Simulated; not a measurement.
# RbNbS3 (model cell, started as cubic perovskite with Nb in the octahedra): a soft mode frozen in

Which phase does RbNbS3 (model cell, started as cubic perovskite with Nb in the octahedra) fall into along its unstable mode, and how much energy does it gain?

Main program and level: unnamed code; DFT PBE, scalar-relativistic, plane waves, PAW; PAW set soft_1.

The structure was built from a prototype and need not be the compound's stable phase.

## (1) The starting structure

The structure is cubic, space group Pm-3m (No. 221). The conventional cell has a = 4.902 Å, b = 4.902 Å, c = 4.902 Å, α = 90.00°, β = 90.00°, γ = 90.00°. Nearest to Rb lie 12 S at 3.47 Å. Nearest to Nb lie 6 S at 2.45 Å. Nearest to S lie 2 Nb at 2.45 Å and 4 Rb at 3.47 Å. Farther neighbours and most contacts between anions are not listed.

As a file:

```cif
data_structure
_symmetry_space_group_name_H-M 'P 1'
_symmetry_Int_Tables_number 1
_cell_length_a 4.9017
_cell_length_b 4.9017
_cell_length_c 4.9017
_cell_angle_alpha 90.000
_cell_angle_beta 90.000
_cell_angle_gamma 90.000
_cell_volume 117.77
loop_
_atom_site_label
_atom_site_type_symbol
_atom_site_fract_x
_atom_site_fract_y
_atom_site_fract_z
_atom_site_occupancy
Rb1 Rb 0.00000 0.00000 0.00000 1
Nb2 Nb 0.50000 0.50000 0.50000 1
S3 S 0.50000 0.50000 0.00000 1
S4 S 0.50000 0.00000 0.50000 1
S5 S 0.00000 0.50000 0.50000 1
```

## (2) Phonons on a q mesh

The cell comes from relaxations at this level that are not shown. Stability and thermal properties need the whole zone. Linear response on a 2×2×2 q mesh gives force constants as far as a supercell of that size would.

input.yaml reads:

```yaml
crystal:
  lattice:
    - [4.9016615543, 0.0, 0.0]
    - [0.0, 4.9016615543, 0.0]
    - [0.0, 0.0, 4.9016615543]
  atoms:
    - { symbol: Rb, position: [0.0, 0.0, 0.0] }
    - { symbol: Nb, position: [0.5, 0.5, 0.5] }
    - { symbol: S, position: [0.5, 0.5, 0.0] }
    - { symbol: S, position: [0.5, 0.0, 0.5] }
    - { symbol: S, position: [0.0, 0.5, 0.5] }
kpoints:
  mp_grid: { grid: [8, 8, 8] }
hamiltonian:
  xc: pbe
  pseudopotentials: { kind: paw, paw: { folder: soft_1 } }
scf:
  occupations: { method: methfessel_paxton, width: 0.2 }
output:
  eigenvalues: true
phonons:
  method: dfpt
  qmesh: [2, 2, 2]
  temperatures: { t_max: 1000, t_step: 50 }
  qpath:
    path:
      - [[0.0, 0.0, 0.0], [0.0, 0.5, 0.0], [0.5, 0.5, 0.0], [0.0, 0.0, 0.0], [0.5, 0.5, 0.5], [0.0, 0.5, 0.0]]
      - [[0.5, 0.5, 0.5], [0.5, 0.5, 0.0]]
    npoints: 10
```

Launch:

```sh
$ dft run input.yaml --threads 4 --pin off --max-ram 16384MiB --backend cpu --events-out ev --progress --plain --runs-dir out
```

Numbers of over 12 decimals in the logs are rounded to 6 here.

Log:

```text
Engine: dft, aarch64-unknown-linux-gnu
Pseudopotentials: kind: paw
Pseudopotential: Rb, paw, valence charge 9, recommended cutoff 420 eV (normal), soft_1/Rb.paw
Pseudopotential: Nb, paw, valence charge 13, recommended cutoff 420 eV (normal), soft_1/Nb.paw
Pseudopotential: S, paw, valence charge 6, recommended cutoff 420 eV (normal), soft_1/S.paw
Functional definition: PBE
  parameter kappa = 0.804
  parameter beta = 0.066725
  exchange = pbe_x(kappa = kappa, mu = beta*pi^2/3)
  correlation = pbe_c(beta = beta)
Crystal: 5 atoms, lattice volume = 117.769 Å³
Basis set: ecut = 420 eV, 2325 PW (Γ), exchange–correlation on 72×72×72 points (8 copies of the dense FFT grid, shifted against one another)
Bands: 25, of which v1, the nominal top of the filled ones, is band 20 counted from 1 (19 counted from 0)
Symmetry: 48 space group operations
k-points: 35 of 512
Non-local potential: Rb, projectors of the file, l = 0: 3, l = 1: 2, l = 2: 2
Non-local potential: Nb, projectors of the file, l = 0: 3, l = 1: 2, l = 2: 2, l = 3: 1
Non-local potential: S, projectors of the file, l = 0: 2, l = 1: 2, l = 2: 1
PAW form: soft (Blöchl's): semilocal exchange-correlation on the pseudo side does not see the compensation charge
PAW one-centre angular grid: Rb, 110 points (default); XC on 64 Gauss nodes
PAW one-centre angular grid: Nb, 590 points (default); XC on 64 Gauss nodes
PAW one-centre angular grid: S, 110 points (default); XC on 64 Gauss nodes
Initial density: superposition of atomic densities (chi_scale 0.1, normalization cell, long waves kept (reshape's long-wave potential 0.00 eV rms))
Initial wavefunctions: pseudopotential atomic-orbital guess
Functional: x = pbe(κ = 0.804, μ = 0.219515), c = pbe(β = 0.066725)
SCF iter   1: F=—  HF=-10532.555901 eV  |F-HF|=—  |Δ(HF+E_count)|=         —  Δρ=5.74e-2  dr2=8.56e0  ethr=3.10e-3  ⟨swp⟩=6.5  Hψ=4536  notcnv=0
preconditioner: auto → Resta (q_TF=auto, 2.279 Å⁻¹)  ε∞=4.8  [insulator: Δε(μ)=0.582 eV  Ē_g=9.563 eV  σ=0.200 eV  W_gap=1.06  n_scr=26 (ndim 8)  ℏωp=18.7 eV  f_vac=0.000  D(μ)=-0.05/eV (n_scr^D=0)  ε∞_Penn≈4.8]
SCF iter   2: F=—  HF=-10530.951488 eV  |F-HF|=—  |Δ(HF+E_count)|=    1.60e0  S|Δr|=    0.00e0  Δρ=2.85e-2  dr2=1.59e0  ethr=3.10e-3  ⟨swp⟩=8.3  Hψ=8085  notcnv=0  defer=4
automatic band count: the SCF goes on with 30 bands, as 25 were too few: they end inside the smearing window of the response
preconditioner: auto → Kerker (q_TF=auto, 2.279 Å⁻¹)  [metal: Δε(μ)=0.038 eV  Ē_g=10.528 eV  σ=0.200 eV  W_gap=0.16  n_scr=26 (ndim 8)  ℏωp=18.7 eV  f_vac=0.000  D(μ)=4.99/eV (n_scr^D=32)]
SCF iter   3: F=—  HF=-10530.768557 eV  |F-HF|=—  |Δ(HF+E_count)|=   1.83e-1  S|Δr|=    0.00e0  Δρ=1.41e-2  dr2=3.50e-1  ethr=3.10e-3  ⟨swp⟩=2.0  Hψ=1492  notcnv=0  defer=24
SCF iter   4: F=—  HF=-10530.706063 eV  |F-HF|=—  |Δ(HF+E_count)|=   6.25e-2  S|Δr|=    0.00e0  Δρ=1.07e-2  dr2=3.03e-1  ethr=8.76e-4  ⟨swp⟩=2.1  Hψ=1586  notcnv=0  defer=24
SCF iter   5: F=—  HF=-10530.664904 eV  |F-HF|=—  |Δ(HF+E_count)|=   4.12e-2  S|Δr|=    0.00e0  Δρ=1.67e-3  dr2=7.67e-3  ethr=7.59e-4  ⟨swp⟩=1.3  Hψ=989  notcnv=0  defer=28
SCF iter   6: F=—  HF=-10530.664470 eV  |F-HF|=—  |Δ(HF+E_count)|=   4.34e-4  S|Δr|=    0.00e0  Δρ=1.61e-3  dr2=7.82e-3  ethr=1.92e-5  ⟨swp⟩=2.3  Hψ=1547  notcnv=0  defer=75
SCF iter   7: F=—  HF=-10530.663640 eV  |F-HF|=—  |Δ(HF+E_count)|=   8.31e-4  S|Δr|=    0.00e0  Δρ=8.82e-4  dr2=2.32e-3  ethr=1.92e-5  ⟨swp⟩=1.0  Hψ=912  notcnv=0  defer=75
SCF iter   8: F=—  HF=-10530.663311 eV  |F-HF|=—  |Δ(HF+E_count)|=   3.29e-4  S|Δr|=    0.00e0  Δρ=1.65e-4  dr2=8.90e-5  ethr=5.79e-6  ⟨swp⟩=1.1  Hψ=919  notcnv=0  defer=75
SCF iter   9: F=—  HF=-10530.663300 eV  |F-HF|=—  |Δ(HF+E_count)|=   1.12e-5  S|Δr|=    0.00e0  Δρ=3.58e-5  dr2=2.86e-6  ethr=2.23e-7  ⟨swp⟩=2.4  Hψ=1335  notcnv=0  defer=75
SCF iter  10: F=—  HF=-10530.663298 eV  |F-HF|=—  |Δ(HF+E_count)|=   1.46e-6  S|Δr|=    0.00e0  Δρ=7.68e-6  dr2=1.33e-7  ethr=7.16e-9  ⟨swp⟩=2.2  Hψ=1271  notcnv=0  defer=129
[...]
SCF 1 converged in 14 iterations: F = -10530.663298 eV  dr2 = 1.48e-12
  greatest PAW one-centre occupation: 0.998 electrons in one spin orbital (limit 2), on the Nb atom at site 1 (counted from 0), in its partial waves of l = 0
Initial density: read from a saved state, or passed on in memory by an earlier SCF of this step, an earlier step, the calling program or the single point that the run made first
iter 1 solved again at ethr=1.22e-6 eV; its pass at ethr=3.10e-3 eV (dr2=4.88e-4 eV) is discarded
SCF iter   1: F=—  HF=-10530.663301 eV  |F-HF|=—  |Δ(HF+E_count)|=         —  Δρ=2.10e-6  dr2=4.34e-9  ethr=1.22e-6  ⟨swp⟩=3.1  Hψ=6856  notcnv=0
eigensolver tolerance schedule: the retry pair's looser diagonalisation over-reported the residual by 112369.52 of it (diagonalisation noise at an unbounded share of the residual, at the tolerance the schedule requests for it); recorded, not acted on — ethr = c·dr2/N_el stays at c = 1.0e-1
preconditioner: auto → Kerker (q_TF=auto, 2.279 Å⁻¹)  [metal: Δε(μ)=0.089 eV  Ē_g=8.235 eV  σ=0.200 eV  W_gap=0.36  n_scr=26 (ndim 8)  ℏωp=18.7 eV  f_vac=0.008  D(μ)=2.46/eV (n_scr^D=18)]
SCF iter   2: F=—  HF=-10530.663298 eV  |F-HF|=—  |Δ(HF+E_count)|=   2.54e-6  S|Δr|=    0.00e0  Δρ=9.62e-7  dr2=7.93e-10  ethr=1.09e-11  ⟨swp⟩=4.3  Hψ=2842  notcnv=0
SCF iter   3: F=—  HF=-10530.663298 eV  |F-HF|=—  |Δ(HF+E_count)|=  6.00e-11  S|Δr|=    0.00e0  Δρ=6.59e-7  dr2=3.88e-10  ethr=1.98e-12  ⟨swp⟩=1.0  Hψ=876  notcnv=0
SCF iter   4: F=—  HF=-10530.663298 eV  |F-HF|=—  |Δ(HF+E_count)|=  4.91e-11  S|Δr|=    0.00e0  Δρ=3.11e-7  dr2=9.60e-11  ethr=1.00e-12  ⟨swp⟩=1.0  Hψ=875  notcnv=0
SCF iter   5: F=—  HF=-10530.663298 eV  |F-HF|=—  |Δ(HF+E_count)|=  7.28e-12  S|Δr|=    0.00e0  Δρ=2.50e-7  dr2=6.15e-11  ethr=1.00e-12  ⟨swp⟩=1.0  Hψ=875  notcnv=0
SCF iter   6: F=—  HF=-10530.663298 eV  |F-HF|=—  |Δ(HF+E_count)|=  5.46e-12  S|Δr|=    0.00e0  Δρ=1.88e-7  dr2=3.51e-11  ethr=1.00e-12  ⟨swp⟩=1.0  Hψ=875  notcnv=0
SCF iter   7: F=—  HF=-10530.663298 eV  |F-HF|=—  |Δ(HF+E_count)|=  1.82e-12  S|Δr|=    0.00e0  Δρ=1.60e-7  dr2=2.56e-11  ethr=1.00e-12  ⟨swp⟩=1.0  Hψ=875  notcnv=0
SCF iter   8: F=—  HF=-10530.663298 eV  |F-HF|=—  |Δ(HF+E_count)|=    0.00e0  S|Δr|=    0.00e0  Δρ=1.41e-7  dr2=1.99e-11  ethr=1.00e-12  ⟨swp⟩=1.0  Hψ=875  notcnv=0
SCF iter   9: F=-10530.663298 eV  HF=-10530.663298 eV  |F-HF|=3.64e-12  |Δ(HF+E_count)|=  1.82e-12  S|Δr|=    0.00e0  Δρ=5.18e-8  dr2=2.76e-12  ethr=1.00e-12  ⟨swp⟩=1.9  Hψ=2065  notcnv=0
SCF 2 converged in 9 iterations: F = -10530.663298 eV  dr2 = 2.76e-12
phonons: the bands overlap, so this run is a metal and interpolates without the dipole-dipole term. If the crystal is really an insulator or semiconductor, its LO-TO splitting is missing
NSCF: frozen V_eff on 35 k-points
WARN: eigensolver did not converge in 3 slots of this pass, the one above among them; of largest residual over every band (k=10): 1 band(s) unlocked (lowest unlocked band 29, counted from 0; max residual 8.84e-5 eV among the unlocked bands, 8.84e-5 eV over every band); of lowest unlocked band (k=10): band 29
NSCF: frozen V_eff on 125 k-points
DFPT response loops at q = (0, 0, 0) (fractional): preconditioner auto → Kerker (q_TF=auto, 2.279 Å⁻¹) (partly filled bands, converged f_vac=0.008); β = 1.00, the filter's whole step (`scf.mixing.beta` (0.50) is not read by the response loops under this deck's `scf.mixing.preconditioner`; to damp them name `kerker` or `kerker_dos`, under which they read `scf.mixing.beta`, and type it under 1.00, their step now; both keys bind the ground state too); Broyden in place of MSR1
NSCF: frozen V_eff on 250 k-points
DFPT response loops at q = (0, 0, -0.5) (fractional): mixed as the last ones told, above
NSCF: frozen V_eff on 250 k-points
DFPT response loops at q = (0, -0.5, -0.5) (fractional): mixed as the last ones told, above
NSCF: frozen V_eff on 250 k-points
DFPT response loops at q = (-0.5, -0.5, -0.5) (fractional): mixed as the last ones told, above
SCF converged after 14 iterations
Stability not checked: this state was not tested for a lower state beside it, because cold or Methfessel-Paxton smearing, or corrected tetrahedra, fill the levels in a way that the test cannot read (fill_not_monotonic; see scf.lower_state_search)
Free energy (F): -10530.663298 eV
Harris-Foulkes:  -10530.663298 eV  (|F-HF|=1.82e-12)
Internal energy: -10530.661311 eV  (E = F + TS)
E sigma→0 (E₀):  -10530.662801 eV
Entropy (-TS):   -0.001987 eV (-0.397 meV/atom)
Fermi energy:    6.973216 eV
Step filling:    the computed levels leave a gap of 0.0888 eV = 0.4 smearing widths at the electron count; against every level under it full and every level over it empty, smearing changes F+E_penalty+E_count by +3.075 meV and its σ→0 estimate by +3.572 meV
--- Per-component energies (eV) ---
  E_band       = -254.807752
  E_kinetic    = 868.779232
  E_local      = -2058.959140  (includes V_loc(G=0)·N_el)
  E_nonlocal   = 382.538471
  E_hartree    = 657.866260
  E_xc         = -556.504265
  E_vxc        = -577.849743  (∫ρ·V_xc dr)
  E_paw        = -7528.764428  (= ΣΔE_a)
  E_vpaw       = -185.049067  (= ΣTr[D̂ρ^β])
  E_aug_tail   = 0.000026  (compensation charges beyond the density's cutoff)
  E_ewald      = -2295.617467
  E_smearing   = -0.001987  (= −TS)
  E_closure    = -0.000000  (closes the sum)
  Σ components = -10530.663298   (vs F -10530.663298, Δ=0.00e0)
--- Band table (eV; the first three rows and the last of 35) ---
  k-point 0: bands = [... 16 lower, 5.8205, 6.3276, 6.3276, 6.3276, 6.5210, 6.5210, 6.5210, 8.2866, ... 6 higher]
  k-point 1: bands = [... 16 lower, 5.7366, 5.9912, 6.2794, 6.2794, 6.3359, 7.0893, 7.0893, 8.2946, ... 6 higher]
  k-point 2: bands = [... 16 lower, 5.2969, 5.5499, 6.2339, 6.2339, 6.3563, 7.8950, 7.8950, 8.3103, ... 6 higher]
  k-point 34: bands = [... 16 lower, 3.1086, 7.0838, 7.0838, 7.0838, 9.2923, 9.2923, 9.2923, 11.8792, ... 6 higher]
--- Phonons (Γ-DFPT): 4 representative perturbations + reference (Σ response iterations 12) ---
  ASR residual: 4.733e-5 → 0.000e0 eV/Å²; symmetrization residual: 2.063e-6 eV/Å²
  ASR residual per site (eV/Å²): 6.03e-6 4.73e-5 1.12e-5 1.12e-5 1.12e-5
  Γ frequencies (cm⁻¹): -58.89 -58.89 -58.89 0.00 0.00 0.00 95.52 95.52 95.52 141.52 141.52 141.52 284.96 284.96 284.96
--- Phonons (arbitrary-q DFPT): 4 irreducible q on the 2×2×2 mesh ---
  q = [0.0000, 0.0000, 0.0000] (star 1, of the zone-centre solve; hermiticity 6.33e-7, symmetrization 1.01e-12): -58.89 -58.89 -58.89 -0.00 -0.00 0.00 95.52 95.52 95.52 141.52 141.52 141.52 284.96 284.96 284.96
  q = [0.0000, 0.0000, -0.5000] (star 3, 9 solved perturbations in 975 linear systems a pass and spin channel, the states on 125 of 512 k-point pairs; hermiticity 5.68e-7, symmetrization 1.47e-13): -61.20 -61.20 71.43 71.43 78.59 100.45 100.45 148.88 158.04 167.49 167.49 228.19 271.97 271.97 373.45
  q = [0.0000, -0.5000, -0.5000] (star 3, 9 solved perturbations in 975 linear systems a pass and spin channel, the states on 125 of 512 k-point pairs; hermiticity 4.70e-7, symmetrization 9.20e-14): -73.28 -71.48 67.58 70.60 70.60 74.91 156.26 156.26 163.43 163.43 217.53 217.57 217.57 253.44 412.73
  q = [-0.5000, -0.5000, -0.5000] (star 1, 4 solved perturbations in 350 linear systems a pass and spin channel, the states on 125 of 512 k-point pairs; hermiticity 1.65e-7, symmetrization 1.27e-13): -237.79 -237.79 60.68 60.68 60.68 74.53 74.53 74.53 207.65 207.65 207.65 214.83 214.83 214.83 440.34
  sum rule: each row above includes the acoustic sum rule's correction from the zone centre's row sums; it moved no ω² by more than (0.37 cm⁻¹)²
  mesh force constants: q→R imaginary residual 4.77e-18; ASR residual 4.733e-5 → 0.000e0 eV/Å²; symmetrization residual 1.155e-14 eV/Å²
  interpolated dispersion: 62 rows × 15 modes
  density of states and harmonic sums: on the 14×14×14 q-mesh, interpolated from the force constants of a 2×2×2 supercell (no non-analytic term)
  largest difference from the sums on the solved wave vectors: F 3.01e-1 eV, S 4.23e-4 and C_V 1.27e-4 eV/K
  zero-point energy: 0.135513 eV/cell   skipped modes (ω ≤ 0): 154, of them read as no rigid motion or as one in doubt: 151 (1.075e0 modes/cell left out, lowest -237.79 cm⁻¹)   left out of the sums: 7.18e-2 of the cell's modes: C_V's classical limit lies that fraction below 3 k_B per atom; for a crystal, a wire or a layer, F and S can be off by more, and a phonons.interpolated_qmesh denser along its periods is the remedy for the sampling
```

Elapsed: 4 min, on 4 threads of Arm Neoverse V2, shared host; peak memory 1.3 GiB; 15 min of CPU time.

The column dr2 measures how far the density is from self-consistency, as an energy; F and HF (Harris–Foulkes) agree once it is small.

This step gave:

| Quantity | Value |
| --- | --- |
| volume per atom | 23.55 Å³ |
| gap on the k-mesh | 0 eV |
| sum-rule residual before enforcement | 4.73e-5 eV/Å² |
| lowest frequency on the path | -237.8 cm⁻¹ |
| point group | m-3m |
| highest frequency on the path or at a solved wavevector | 440.3 cm⁻¹ |
| highest optical mode at the zone centre (no LO-TO term) | 285.0 cm⁻¹ |
| lowest optical zone-centre mode | -58.89 cm⁻¹ |
| lowest mode on the q mesh (acoustic modes at Γ apart) | -237.8 cm⁻¹ |

Frequencies (cm⁻¹) solved at each irreducible wavevector; negative means imaginary. Frequencies by wavevector, by row:

| q in reciprocal lattice units | star | mode 1 | mode 2 | mode 3 | mode 4 | mode 13 | mode 14 | mode 15 |
| --- | --- | --- | --- | --- | --- | --- | --- | --- |
| 0 0 0 | 1 | -58.9 | -58.9 | -58.9 | 0 | 285 | 285 | 285 |
| 0 0 -0.5 | 3 | -61.2 | -61.2 | 71.4 | 71.4 | 272 | 272 | 373.4 |
| 0 -0.5 -0.5 | 3 | -73.3 | -71.5 | 67.6 | 70.6 | 217.6 | 253.4 | 412.7 |
| -0.5 -0.5 -0.5 | 1 | -237.8 | -237.8 | 60.7 | 60.7 | 214.8 | 214.8 | 440.3 |

Interpolated from a 2×2×2 q mesh. Phonon branches along the path, in cm⁻¹:

| point | branch 1 | branch 2 | branch 3 | branch 4 | branch 12 | branch 13 | branch 14 | branch 15 |
| --- | --- | --- | --- | --- | --- | --- | --- | --- |
| Γ | -59 | -59 | -59 | 0 | 142 | 285 | 285 | 285 |
| halfway | -56 | -56 | 50 | 50 | 162 | 280 | 280 | 326 |
| X | -61 | -61 | 71 | 71 | 228 | 272 | 272 | 374 |
| halfway | -66 | 64 | 68 | 73 | 202 | 226 | 264 | 396 |
| M | -73 | -72 | 68 | 71 | 218 | 218 | 253 | 413 |
| halfway | -60 | 40 | 66 | 75 | 190 | 239 | 273 | 365 |
| Γ | -59 | -59 | -59 | 0 | 142 | 285 | 285 | 285 |
| halfway | 40 | 40 | 74 | 88 | 192 | 217 | 217 | 400 |
| R | -238 | -238 | 61 | 61 | 215 | 215 | 215 | 440 |
| halfway | 39 | 47 | 70 | 73 | 197 | 203 | 224 | 422 |
| X | -61 | -61 | 71 | 71 | 228 | 272 | 272 | 374 |
| jump to R | -238 | -238 | 61 | 61 | 215 | 215 | 215 | 440 |
| halfway | -176 | -57 | 64 | 72 | 216 | 217 | 217 | 435 |
| M | -73 | -72 | 68 | 71 | 218 | 218 | 253 | 413 |

Symmetry leaves 4 wavevectors to solve. The lowest mode among them, the acoustic zeros apart, lies at q = (-0.5, -0.5, -0.5) and is imaginary, 237.8i cm⁻¹, so the energy falls along it.

## (3) The mode frozen in, largest atomic shift 0 Å

The mode followed lies at q = (0, -0.5, -0.5) with frequency 73.3i cm⁻¹, one of the unstable modes though not the softest. At small amplitude the distorted cell has space group no. 127 by a symmetry search on the positions. The undistorted cell that holds it gives the zero of energy on the same k mesh.

System of this step: RbNbS3 (model cell, started as cubic perovskite with Nb in the octahedra). Symmetry: Pm-3m, No. 221, cubic system. The conventional cell has a = 4.902 Å, b = 4.902 Å, c = 4.902 Å, α = 90.00°, β = 90.00°, γ = 90.00°. Rb has 12 S at 3.47 Å nearest. Nb has 6 S at 2.45 Å nearest. Nearest to S lie 2 Nb at 2.45 Å and 4 Rb at 3.47 Å. Nearest to S lie 2 Nb at 2.45 Å and 4 Rb at 3.47 Å. Farther neighbours and most contacts between anions are not listed.

input.yaml reads:

```yaml
crystal:
  lattice:
    - [-4.9016615543, 0.0, 0.0]
    - [0.0, -4.9016615543, -4.9016615543]
    - [0.0, -4.9016615543, 4.9016615543]
  atoms:
    - { symbol: Rb, position: [0.0, 0.5, 0.5] }
    - { symbol: Rb, position: [0.0, 0.0, 0.0] }
    - { symbol: Nb, position: [0.5, 0.0, 0.5] }
    - { symbol: Nb, position: [0.5, 0.5, 0.0] }
    - { symbol: S, position: [0.5, 0.75, 0.75] }
    - { symbol: S, position: [0.5, 0.25, 0.25] }
    - { symbol: S, position: [0.5, 0.75, 0.25] }
    - { symbol: S, position: [0.5, 0.25, 0.75] }
    - { symbol: S, position: [1.0, 0.0, 0.5] }
    - { symbol: S, position: [1.0, 0.5, 0.0] }
kpoints:
  mp_grid: { grid: [8, 6, 6] }
hamiltonian:
  xc: pbe
  pseudopotentials: { kind: paw, paw: { folder: soft_1 } }
scf:
  occupations: { method: methfessel_paxton, width: 0.2 }
output:
  forces: true
  stress: true
  eigenvalues: true
```

Log:

```text
[...]
Crystal: 10 atoms, lattice volume = 235.537 Å³
Basis set: ecut = 420 eV, 4621 PW (Γ), exchange–correlation on 72×96×96 points (8 copies of the dense FFT grid, shifted against one another)
Bands: 50, of which v1, the nominal top of the filled ones, is band 40 counted from 1 (39 counted from 0)
Symmetry: 32 space group operations
[...]
k-points: 50 of 288
[...]
k-point 0: bands = [... 36 lower, 6.3471, 6.3471, 6.3504, 6.5177, 6.5184, 6.5184, 7.0313, 8.3059, ... 6 higher]
  k-point 1: bands = [... 36 lower, 6.0085, 6.0851, 6.2531, 6.7555, 6.8918, 6.8975, 6.9517, 8.4693, ... 6 higher]
  k-point 2: bands = [... 36 lower, 5.6514, 5.7551, 6.0381, 6.5795, 7.3510, 7.3722, 7.5506, 8.3343, ... 6 higher]
  k-point 49: bands = [... 36 lower, 5.3281, 5.3281, 7.0244, 7.0244, 8.8130, 8.8130, 8.8202, 8.8202, ... 6 higher]
[key lines of the parts left out:]
SCF converged after 10 iterations
Free energy (F): -21061.335063 eV
Fermi energy:    6.939000 eV
P = ⅓ Tr σ = -0.0345 GPa (-0.345 kbar)
```

It took 12 s on 4 threads; peak memory 0.84 GiB; 46 s of CPU time.

Numbers from this step:

* pressure: -0.03445 GPa
* energy from the undistorted cell: 0 meV/atom

The run ends at a pressure of -0.03 GPa.

[end of part 1 of 3]

[Logs are printed without paths, hosts, clocks, repeated set-up lines and the standing remarks that a program may print on its own settings, such as how far it seeks lower states.]

[Hosts, paths, dates, database ids (printed as entryN), source tags and the programs' standing remarks are cut or masked in the printed files.]
